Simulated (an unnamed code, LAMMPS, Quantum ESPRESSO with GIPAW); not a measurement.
# A simulated 27Al 3Q-MAS spectrum of Al8Ba4O16

The model is an aluminate glass of 28 atoms, Al8Ba4O16, relaxed by DFT; shifts by GIPAW (PBE, against aqueous Al3+), field gradients by PAW. The triple-quantum MAS spectrum is simulated at 20 T (222.1 MHz, spin 5/2), sheared, with both axes in ppm so that δ_F1 = δ_iso − (10/17) δ_QIS and the centre of gravity δ_F2 = δ_iso + δ_QIS.

```csv
ridge,atoms,δ_F1 (ppm),δ_F2 (ppm)
1,1,98.83,82.73
2,1,92.76,86.68
3,1,92.33,75.13
4,1,88.07,80.42
5,1,85.72,66.57
6,1,85.48,71.06
7,1,83.86,71.85
8,1,81.65,79.39
```

Q: What are the isotropic shift and the quadrupolar product behind each ridge?

δ_iso = (17 δ_F1 + 10 δ_F2) / 27 and δ_QIS = (17/27)(δ_F2 − δ_F1) = −6000 (P_Q/ν0)² ppm, with P_Q = |C_Q| (1 + η²/3)^½.

```csv
ridge,δ_iso (ppm),P_Q (MHz),surroundings in the model,mean bond (Å),bridge angle (°)
1,92.9,9.13,Al[4],1.783,125
2,90.5,5.61,Al[4],1.772,122
3,86.0,9.43,Al[4],1.793,117
4,85.2,6.29,Al[4],1.785,128
5,78.6,9.96,Al[4],1.800,121
6,80.1,8.64,Al[4],1.799,131
7,79.4,7.88,Al[4],1.798,121
8,80.8,3.42,Al[4],1.771,131
```

The last columns come from the model and can't be read from the spectrum alone. Sites with P_Q over about 8 MHz are hard to excite and would be weak in a measured spectrum. The shares of structural units belong to this one small cell, cooled at 50 K/ps, and are not those of a real glass; strain and the lack of motion tend to raise C_Q of tetrahedral and modifier sites. Non-bridging oxygen on aluminium is rare in real glasses unless modifiers are in large excess, and a fast quench makes more of it. In tests on four oxide crystals this set-up gave field gradients 4 to 9 % above those of a second PAW code at oxygen, and 6 % below at Al in corundum. Spin-orbit coupling is missing, which matters for the heavy atoms and their light neighbours. The k mesh (2×2×2, shifted) is coarse and was not converged for this cell. The reference line of 27Al has a scatter of 4.0 ppm.

Wall times in the study that this comes from, which may hold more runs than are used here (PBE, BaAl2O4, 28 atoms, k-mesh 2×2×2), on shared hosts:

| program | run | cutoff | hardware | wall time |
| --- | --- | --- | --- | --- |
| unnamed code | SCF and fields at the nuclei | 420 eV | 4 threads of Intel Xeon 6975P-C (Granite Rapids) | 5.5 s |

Each time is that of one step. Some steps read the files of earlier runs, which need not all be listed here.

[Logs are printed without paths, hosts, clocks, repeated set-up lines and the standing remarks that a program may print on its own settings, such as how far it seeks lower states.]

[Hosts, paths, dates, database ids (printed as entryN), source tags and the programs' standing remarks are cut or masked in the printed files.]

[Where a shifted k mesh is named, it is that of the shielding runs; field gradients and relaxations by the unnamed code can have run on the unshifted mesh.]

[This study's Quantum ESPRESSO runs used a patched development version (8.0dev).]
